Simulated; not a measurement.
# A breaking trace: apex to apex contact, between Al (111) faces with pyramids, part 2 of 6

Aim: conductance and force as the electrodes are drawn apart.

DFT PBE, plane waves, PAW; relaxation of a junction, electrodes held but for their tips (the session's first sound run).

So far. Step 2 (Relaxation of the scattering region, displacement -1 Å): The largest force component on a free atom ends at 0.008 eV/Å, under the limit of 0.06. 

## 3. Transmission between the leads, displacement -1 Å

This step: DFT PBE, plane waves, PAW; transmission of a junction between electrodes.

The cell is now read as a scatterer between two semi-infinite leads, named by two sites one period apart. The scattering states in its self-consistent potential are matched to the leads' states at each energy. A mesh across the current samples the surface zone of the faces.

Contents of input.yaml:

```yaml
crystal:
  lattice:
    - [8.570134188, 0.0, 0.0]
    - [4.285067094, 7.4219539206, 0.0]
    - [0.0, 0.0, 22.2369467319]
  atoms:
    - { symbol: Al, position: [0.722222222, 0.722222222, 2.0e-10] }
    - { symbol: Al, position: [0.722222222, 0.055555556, 2.0e-10] }
    - { symbol: Al, position: [0.722222222, 0.388888889, 2.0e-10] }
    - { symbol: Al, position: [0.055555556, 0.722222222, 2.0e-10] }
    - { symbol: Al, position: [0.0555555557, 0.0555555557, 2.0e-10] }
    - { symbol: Al, position: [0.0555555557, 0.3888888887, 2.0e-10] }
    - { symbol: Al, position: [0.388888889, 0.722222222, 2.0e-10] }
    - { symbol: Al, position: [0.3888888887, 0.0555555557, 2.0e-10] }
    - { symbol: Al, position: [0.388888889, 0.388888889, 2.0e-10] }
    - { symbol: Al, position: [0.8333333333, 0.8333333333, 0.1048927767] }
    - { symbol: Al, position: [0.833333333, 0.166666667, 0.1048927767] }
    - { symbol: Al, position: [0.833333333, 0.5, 0.1048927767] }
    - { symbol: Al, position: [0.166666667, 0.833333333, 0.1048927767] }
    - { symbol: Al, position: [0.1666666667, 0.1666666667, 0.1048927767] }
    - { symbol: Al, position: [0.166666667, 0.5, 0.1048927767] }
    - { symbol: Al, position: [0.5, 0.833333333, 0.1048927767] }
    - { symbol: Al, position: [0.5, 0.166666667, 0.1048927767] }
    - { symbol: Al, position: [0.5, 0.5, 0.1048927767] }
    - { symbol: Al, position: [0.9444444443, 0.9444444443, 0.2097855532] }
    - { symbol: Al, position: [0.944444444, 0.277777778, 0.2097855532] }
    - { symbol: Al, position: [0.9444444443, 0.6111111113, 0.2097855532] }
    - { symbol: Al, position: [0.277777778, 0.944444444, 0.2097855532] }
    - { symbol: Al, position: [0.277777778, 0.277777778, 0.2097855532] }
    - { symbol: Al, position: [0.277777778, 0.611111111, 0.2097855532] }
    - { symbol: Al, position: [0.6111111113, 0.9444444443, 0.2097855532] }
    - { symbol: Al, position: [0.611111111, 0.277777778, 0.2097855532] }
    - { symbol: Al, position: [0.611111111, 0.611111111, 0.2097855532] }
    - { symbol: Al, position: [0.3841886203, 0.3841886203, 0.3046460009] }
    - { symbol: Al, position: [0.7316227593, 0.3841886203, 0.3046460009] }
    - { symbol: Al, position: [0.3841886203, 0.7316227593, 0.3046460009] }
    - { symbol: Al, position: [0.5, 0.5, 0.3904578829] }
    - { symbol: Al, position: [0.5, 0.5, 0.5046493405] }
    - { symbol: Al, position: [0.6158113797, 0.6158113797, 0.5904612225] }
    - { symbol: Al, position: [0.2683772407, 0.6158113797, 0.5904612225] }
    - { symbol: Al, position: [0.6158113797, 0.2683772407, 0.5904612225] }
    - { symbol: Al, position: [0.388888889, 0.388888889, 0.6853216702] }
    - { symbol: Al, position: [0.388888889, 0.722222222, 0.6853216702] }
    - { symbol: Al, position: [0.3888888887, 0.0555555557, 0.6853216702] }
    - { symbol: Al, position: [0.722222222, 0.388888889, 0.6853216702] }
    - { symbol: Al, position: [0.722222222, 0.722222222, 0.6853216702] }
    - { symbol: Al, position: [0.722222222, 0.055555556, 0.6853216702] }
    - { symbol: Al, position: [0.0555555557, 0.3888888887, 0.6853216702] }
    - { symbol: Al, position: [0.055555556, 0.722222222, 0.6853216702] }
    - { symbol: Al, position: [0.0555555557, 0.0555555557, 0.6853216702] }
    - { symbol: Al, position: [0.5, 0.5, 0.7902144467] }
    - { symbol: Al, position: [0.5, 0.833333333, 0.7902144467] }
    - { symbol: Al, position: [0.5, 0.166666667, 0.7902144467] }
    - { symbol: Al, position: [0.833333333, 0.5, 0.7902144467] }
    - { symbol: Al, position: [0.8333333333, 0.8333333333, 0.7902144467] }
    - { symbol: Al, position: [0.833333333, 0.166666667, 0.7902144467] }
    - { symbol: Al, position: [0.166666667, 0.5, 0.7902144467] }
    - { symbol: Al, position: [0.166666667, 0.833333333, 0.7902144467] }
    - { symbol: Al, position: [0.1666666667, 0.1666666667, 0.7902144467] }
    - { symbol: Al, position: [0.611111111, 0.611111111, 0.8951072232] }
    - { symbol: Al, position: [0.6111111113, 0.9444444443, 0.8951072232] }
    - { symbol: Al, position: [0.611111111, 0.277777778, 0.8951072232] }
    - { symbol: Al, position: [0.9444444443, 0.6111111113, 0.8951072232] }
    - { symbol: Al, position: [0.9444444443, 0.9444444443, 0.8951072232] }
    - { symbol: Al, position: [0.944444444, 0.277777778, 0.8951072232] }
    - { symbol: Al, position: [0.277777778, 0.611111111, 0.8951072232] }
    - { symbol: Al, position: [0.277777778, 0.944444444, 0.8951072232] }
    - { symbol: Al, position: [0.277777778, 0.277777778, 0.8951072232] }
kpoints:
  mp_grid: { grid: [4, 4, 1] }
scf:
  occupations: { method: fermi_dirac, width: 0.1 }
hamiltonian:
  xc: pbe
output:
  transmission:
    leads: [[53, 0]]
    e_range: [-0.28, 0.28]
    de: 0.035
    kmesh: [4, 4]
  write_potential: true
  write_density: true
  volumetric_format: npy
```

Run with:

```
dft run input.yaml --threads 8 --pin off --max-ram 20480MiB --backend cpu --events-out ev --progress --plain --runs-dir out
```

Numbers of over 12 decimals in the logs are rounded to 6 here.

The log of the run:

```text
[...]
Crystal: 62 atoms, lattice volume = 1414.429 Å³
Basis set: ecut = 420 eV, 27669 PW (Γ)
Bands: 155, of which v1, the nominal top of the filled ones, is band 93 counted from 1 (92 counted from 0)
Symmetry: 12 space group operations
[...]
k-points: 4 of 16
[...]
SCF iter   1: F=—  HF=-33316.062035 eV  |F-HF|=—  |Δ(HF+E_count)|=         —  Δρ=1.79e-3  dr2=7.26e-1  ethr=1.77e-3  ⟨swp⟩=8.8  Hψ=3666  notcnv=0  defer=14
[...]
SCF iter   7: F=-33316.042554 eV  HF=-33316.042554 eV  |F-HF|=6.32e-9  |Δ(HF+E_count)|=   2.24e-8  Δρ=6.55e-7  dr2=1.82e-8  ethr=5.38e-11  ⟨swp⟩=22.8  Hψ=2656  notcnv=0
SCF 1 converged in 7 iterations: F = -33316.042554 eV  dr2 = 1.82e-8
[...]
transmission: 19 of 112 steps passed
transmission: 28 of 112 steps passed
[...]
transmission: 112 of 112 steps passed
WARN: The input density's exchange-correlation potential varies sharply where the density is thin. Do not read a vacuum level from v_tot or v_xc, or from such a field of the output density. On a cell that repeats whose density bears no net charge and no dipole along the vacuum's axis use v_es (v_loc + v_h of the components); under efield.dipole_correction with no amplitude use v_es + v_field, which holds any external [...]
SCF converged after 7 iterations
Free energy (F): -33316.042554 eV
[...]
Internal energy: -33315.193853 eV  (E = F + TS)
E sigma→0 (E₀):  -33315.618204 eV
Entropy (-TS):   -0.848701 eV (-13.689 meV/atom)
Fermi energy:    4.607138 eV
[...]
--- Band table (eV) ---
  k-point 0: bands = [... 89 lower, 4.1486, 4.1661, 4.3649, 4.3649, 4.4463, 4.5108, 4.5108, 4.5504, ... 58 higher]
  k-point 1: bands = [... 89 lower, 4.2302, 4.2447, 4.3209, 4.4476, 4.5255, 4.5509, 4.7110, 4.7777, ... 58 higher]
  k-point 2: bands = [... 89 lower, 4.5039, 4.5114, 4.6490, 4.6810, 4.7126, 4.7150, 4.7861, 5.1332, ... 58 higher]
  k-point 3: bands = [... 89 lower, 4.4517, 4.4882, 4.5465, 4.7416, 4.7435, 4.8052, 4.9094, 4.9168, ... 58 higher]
--- Transmission ---
  basis      : 559 plane waves across, 28 finite elements along
  points     : 4, standing for a mesh of 4 x 4
  filling    : by the input's occupations and mesh, since the crystals that have channels conduct as metals do. If one of these is a semiconductor, that mesh has misplaced its level
  energies   : 17 from -0.280000 to 0.280000 eV about the Fermi level, 0.035000 eV apart; the leads are filled to 0.000000 eV, and channels, transmission and decay are at 0.000000 eV
  crystal 0  : Al9, at the sites [53, 0], period 2.3325 Å, over 13.99 Å; its Hamiltonian steps by up to 29.2 meV: too much for a lead, lay more layers or, if its atoms are ordered, name the step of that order
    offset         : up to 0.0000 Å between an atom of the period and one for which it stands
    filled         : 9.5 meV over the level at which it is neutral
    channels       : 1.206250e1 a spin
    conductance    : 1.4657e15 S/m² at 300 K; may be off by some 0.0 % by where its bands' edges are placed, 37.3 % from the k-mesh, 0.0 % from the distance to neutral
  junction   : crystal 0 to crystal 0, -0.47 to 19.44 Å
    transmission   : 7.002335e-1 a spin
    conductance    : 8.8285e13 S/m² at 300 K (7.5823e13 on every other point, 8.6254e13 on every other energy)
    error estimate : 2.3 % from the energy spacing and 1.0 % from band edges of the leads and from resonances (wavevectors taken as independent; lower de), 30.6 % from the k-mesh, 10.4 % from the steps of its leads' Hamiltonians or their offsets (lay more layers), 0.8 % from the distance to neutral
    resistance     : 1.0645e-2 Ω µm² beyond half of each lead's own
```

The job ended after 11 min (8 threads of Arm Neoverse V2, shared host; peak memory 4.5 GiB).

In the SCF lines HF is the Harris–Foulkes energy and dr2 the Hartree energy of the density residual, in eV; the loop may stop once dr2 is under the threshold and the program's other checks hold. Hψ counts applications of the Hamiltonian.

This step gave:

* energy at zero smearing: -33315.6182 eV
* transmission at the energy nearest the Fermi level, one spin: 0.7002
* step of the lead's Hamiltonian: 29.2 meV
* conductance of the junction: 0.7248 G₀
* conductance of the bulk lead, a 3×3 cell, mean over the mesh: 12.03 G₀
* channels of the bulk lead, one spin, mean over the mesh: 12.06

Transmission, one spin against energy, zero at the Fermi level:

| energy (eV) | transmission, one spin |
| --- | --- |
| -0.280 | 0.733 |
| -0.245 | 0.744 |
| -0.210 | 0.868 |
| -0.175 | 0.773 |
| -0.140 | 0.799 |
| -0.105 | 0.954 |
| -0.070 | 0.785 |
| -0.035 | 0.719 |
| 0.000 | 0.700 |
| 0.035 | 0.707 |
| 0.070 | 0.719 |
| 0.105 | 0.729 |
| 0.140 | 0.742 |
| 0.175 | 0.761 |
| 0.210 | 0.794 |
| 0.245 | 0.807 |
| 0.280 | 0.829 |

Open channels of the lead, one spin against energy, zero at the Fermi level:

| energy (eV) | open channels of the lead, one spin |
| --- | --- |
| -0.280 | 11.7 |
| -0.245 | 12.4 |
| -0.210 | 11.7 |
| -0.175 | 12.4 |
| -0.140 | 12.4 |
| -0.105 | 11.7 |
| -0.070 | 12.1 |
| -0.035 | 12.1 |
| 0.000 | 12.1 |
| 0.035 | 12.1 |
| 0.070 | 12.1 |
| 0.105 | 12.1 |
| 0.140 | 11.3 |
| 0.175 | 11.3 |
| 0.210 | 12.4 |
| 0.245 | 12.4 |
| 0.280 | 12.8 |

The planar mean of the electrostatic potential energy, less the Fermi level oscillates, so the rows of the table below give means over windows of 1 Å about each position, cut where the curve ends. Its maxima inside the range that stand out by 2 % of the span (Å: eV): 1.2: -0.474, 3.6: -0.526, 5.9: 0.422, 9.9: 3.75, 13.9: 0.426, 16.5: -0.507, 18.7: -0.525, 21.1: -0.515. Its minima: 2.4: -7.40, 4.6: -7.34, 6.5: -0.0154, 13.3: -0.0154, 15.3: -7.35, 17.6: -7.38, 19.9: -7.38.

Table of planar mean of the electrostatic potential energy, less the Fermi level by z; means over each step:

| z (Å) | planar mean of the electrostatic potential energy, less the Fermi level (eV) |
| --- | --- |
| 0 | -6.99 |
| 1 | -2.30 |
| 2 | -6.19 |
| 3 | -4.15 |
| 4 | -4.16 |
| 5 | -6.12 |
| 6 | -0.127 |
| 7 | 0.298 |
| 8 | 2.39 |
| 9 | 2.91 |
| 10 | 3.60 |
| 11 | 2.85 |
| 12 | 2.24 |
| 13 | 0.186 |
| 14 | -0.411 |
| 15 | -6.52 |
| 16 | -3.54 |
| 17 | -4.78 |
| 18 | -5.68 |
| 19 | -2.72 |
| 20 | -6.92 |
| 21 | -2.07 |
| 22 | -6.11 |

By hand: the program gives 8.8285 × 10^13 S/m² over the cell's cross-section of 63.61 Å² = 6.361 × 10^-19 m², so one cell conducts 5.616 × 10^-5 S. Divided by G0 = 2e²/h = 7.748 × 10^-5 S this is 0.725 G0, a resistance of 17.8 kΩ.

The conductance is 0.725 G₀. The lead's Hamiltonian steps by 29.2 meV, which the program calls too much for a lead. The largest term of the program's error estimate is 31 %, from the k-mesh.

## 4. Relaxation of the scattering region, displacement -0.7 Å

This step: DFT PBE, plane waves, PAW; relaxation of a junction, electrodes held but for their tips.

The electrodes are moved to a displacement of -0.7 Å, starting from the last relaxed geometry, with the added length put in thirds behind each tip atom and into one gap between the tips; the free atoms then relax.

The cell differs from the one that the last finished run ended in (c 22.237 → 22.537 Å).

Contents of input.yaml:

```yaml
crystal:
  lattice:
    - [8.570134188, 0.0, 0.0]
    - [4.285067094, 7.4219539206, 0.0]
    - [0.0, 0.0, 22.5369467319]
  atoms:
    - { symbol: Al, position: [0.722222222, 0.722222222, 0.0] }
    - { symbol: Al, position: [0.722222222, 0.055555556, 0.0] }
    - { symbol: Al, position: [0.722222222, 0.388888889, 0.0] }
    - { symbol: Al, position: [0.055555556, 0.722222222, 0.0] }
    - { symbol: Al, position: [0.055555556, 0.055555556, 0.0] }
    - { symbol: Al, position: [0.055555556, 0.388888889, 0.0] }
    - { symbol: Al, position: [0.388888889, 0.722222222, 0.0] }
    - { symbol: Al, position: [0.388888889, 0.055555556, 0.0] }
    - { symbol: Al, position: [0.388888889, 0.388888889, 0.0] }
    - { symbol: Al, position: [0.833333333, 0.833333333, 0.103496499] }
    - { symbol: Al, position: [0.833333333, 0.166666667, 0.103496499] }
    - { symbol: Al, position: [0.833333333, 0.5, 0.103496499] }
    - { symbol: Al, position: [0.166666667, 0.833333333, 0.103496499] }
    - { symbol: Al, position: [0.166666667, 0.166666667, 0.103496499] }
    - { symbol: Al, position: [0.166666667, 0.5, 0.103496499] }
    - { symbol: Al, position: [0.5, 0.833333333, 0.103496499] }
    - { symbol: Al, position: [0.5, 0.166666667, 0.103496499] }
    - { symbol: Al, position: [0.5, 0.5, 0.103496499] }
    - { symbol: Al, position: [0.944444444, 0.944444444, 0.206992998] }
    - { symbol: Al, position: [0.944444444, 0.277777778, 0.206992998] }
    - { symbol: Al, position: [0.944444444, 0.611111111, 0.206992998] }
    - { symbol: Al, position: [0.277777778, 0.944444444, 0.206992998] }
    - { symbol: Al, position: [0.277777778, 0.277777778, 0.206992998] }
    - { symbol: Al, position: [0.277777778, 0.611111111, 0.206992998] }
    - { symbol: Al, position: [0.611111111, 0.944444444, 0.206992998] }
    - { symbol: Al, position: [0.611111111, 0.277777778, 0.206992998] }
    - { symbol: Al, position: [0.611111111, 0.611111111, 0.206992998] }
    - { symbol: Al, position: [0.38418862, 0.38418862, 0.300590713] }
    - { symbol: Al, position: [0.731622759, 0.38418862, 0.300590713] }
    - { symbol: Al, position: [0.38418862, 0.731622759, 0.300590713] }
    - { symbol: Al, position: [0.5, 0.5, 0.389697471] }
    - { symbol: Al, position: [0.5, 0.5, 0.50680603] }
    - { symbol: Al, position: [0.61581138, 0.61581138, 0.595912788] }
    - { symbol: Al, position: [0.268377241, 0.61581138, 0.595912788] }
    - { symbol: Al, position: [0.61581138, 0.268377241, 0.595912788] }
    - { symbol: Al, position: [0.388888889, 0.388888889, 0.689510503] }
    - { symbol: Al, position: [0.388888889, 0.722222222, 0.689510503] }
    - { symbol: Al, position: [0.388888889, 0.055555556, 0.689510503] }
    - { symbol: Al, position: [0.722222222, 0.388888889, 0.689510503] }
    - { symbol: Al, position: [0.722222222, 0.722222222, 0.689510503] }
    - { symbol: Al, position: [0.722222222, 0.055555556, 0.689510503] }
    - { symbol: Al, position: [0.055555556, 0.388888889, 0.689510503] }
    - { symbol: Al, position: [0.055555556, 0.722222222, 0.689510503] }
    - { symbol: Al, position: [0.055555556, 0.055555556, 0.689510503] }
    - { symbol: Al, position: [0.5, 0.5, 0.793007002] }
    - { symbol: Al, position: [0.5, 0.833333333, 0.793007002] }
    - { symbol: Al, position: [0.5, 0.166666667, 0.793007002] }
    - { symbol: Al, position: [0.833333333, 0.5, 0.793007002] }
    - { symbol: Al, position: [0.833333333, 0.833333333, 0.793007002] }
    - { symbol: Al, position: [0.833333333, 0.166666667, 0.793007002] }
    - { symbol: Al, position: [0.166666667, 0.5, 0.793007002] }
    - { symbol: Al, position: [0.166666667, 0.833333333, 0.793007002] }
    - { symbol: Al, position: [0.166666667, 0.166666667, 0.793007002] }
    - { symbol: Al, position: [0.611111111, 0.611111111, 0.896503501] }
    - { symbol: Al, position: [0.611111111, 0.944444444, 0.896503501] }
    - { symbol: Al, position: [0.611111111, 0.277777778, 0.896503501] }
    - { symbol: Al, position: [0.944444444, 0.611111111, 0.896503501] }
    - { symbol: Al, position: [0.944444444, 0.944444444, 0.896503501] }
    - { symbol: Al, position: [0.944444444, 0.277777778, 0.896503501] }
    - { symbol: Al, position: [0.277777778, 0.611111111, 0.896503501] }
    - { symbol: Al, position: [0.277777778, 0.944444444, 0.896503501] }
    - { symbol: Al, position: [0.277777778, 0.277777778, 0.896503501] }
kpoints:
  mp_grid: { grid: [2, 2, 1] }
scf:
  occupations: { method: fermi_dirac, width: 0.1 }
hamiltonian:
  xc: pbe
relax:
  constraints:
    - { sites: [0, 1, 2, 3, 4, 5, 6, 7, 8, 9, 10, 11, 12, 13, 14, 15, 16, 17, 18, 19, 20, 21, 22, 23, 24, 25, 26, 35, 36, 37, 38, 39, 40, 41, 42, 43, 44, 45, 46, 47, 48, 49, 50, 51, 52, 53, 54, 55, 56, 57, 58, 59, 60, 61] }
  f_tol: 0.06
  max_steps: 35
basis:
  ecutwfc: "350 eV"
```

The log of the run:

```text
[...]
Crystal: 62 atoms, lattice volume = 1433.511 Å³
Basis set: ecut = 350 eV, 21303 PW (Γ), exchange–correlation on 108×108×288 points (8 copies of the dense FFT grid, shifted against one another)
Bands: 155, of which v1, the nominal top of the filled ones, is band 93 counted from 1 (92 counted from 0)
Symmetry: 12 space group operations
[...]
k-points: 2 of 4
[...]
- { symbol: Al, position: [0.055556, 0.055556, 0.0] }
    - { symbol: Al, position: [0.055556, 0.388889, 0.0] }
    - { symbol: Al, position: [0.388889, 0.722222, 0.0] }
    - { symbol: Al, position: [0.388889, 0.055556, 0.0] }
[...]
- { symbol: Al, position: [0.944444, 0.277778, 0.896504] }
    - { symbol: Al, position: [0.277778, 0.611111, 0.896504] }
    - { symbol: Al, position: [0.277778, 0.944444, 0.896504] }
    - { symbol: Al, position: [0.277777778, 0.277778, 0.896504] }
[key lines of the parts left out:]
SCF converged after 6 iterations
Free energy (F): -33316.644287 eV
Fermi energy:    4.509656 eV
```

Elapsed: 7.6 s, on 8 threads; peak memory 2.1 GiB.

Step by step:

| step | energy less that of the first step (eV) | largest force component (eV/Å) |
| --- | --- | --- |
| 1 | 0.0000 | 0.2717 |
| 2 | -0.0315 | 0.0702 |
| 3 | -0.0322 | 0.0014 |

The run keeps the 12 symmetry operations that it works with, so distortions that break them were not tested.

The atoms that moved most (Å):

| atom | dx | dy | dz | length |
| --- | --- | --- | --- | --- |
| Al33 | -0.021 | -0.012 | -0.026 | 0.036 |
| Al28 | 0.021 | 0.012 | 0.026 | 0.036 |
| Al34 | 0.021 | -0.012 | -0.026 | 0.036 |
| Al35 | 0.000 | 0.024 | -0.026 | 0.036 |
| Al29 | -0.021 | 0.012 | 0.026 | 0.036 |
| Al30 | 0.000 | -0.024 | 0.026 | 0.036 |

By hand: the energy changes by +0.0163 eV over 0.30 Å, a mean force of 0.054 eV/Å × 1.602 = 0.09 nN, on the relaxations' thin mesh.

The largest force component on a free atom ends at 0.001 eV/Å, under the limit of 0.06. 

(Continued in part 3 of 6.)

[Logs are printed without paths, hosts, clocks, repeated set-up lines and the standing remarks that a program may print on its own settings, such as how far it seeks lower states.]

[Hosts, paths, dates, database ids (printed as entryN), source tags and the programs' standing remarks are cut or masked in the printed files.]
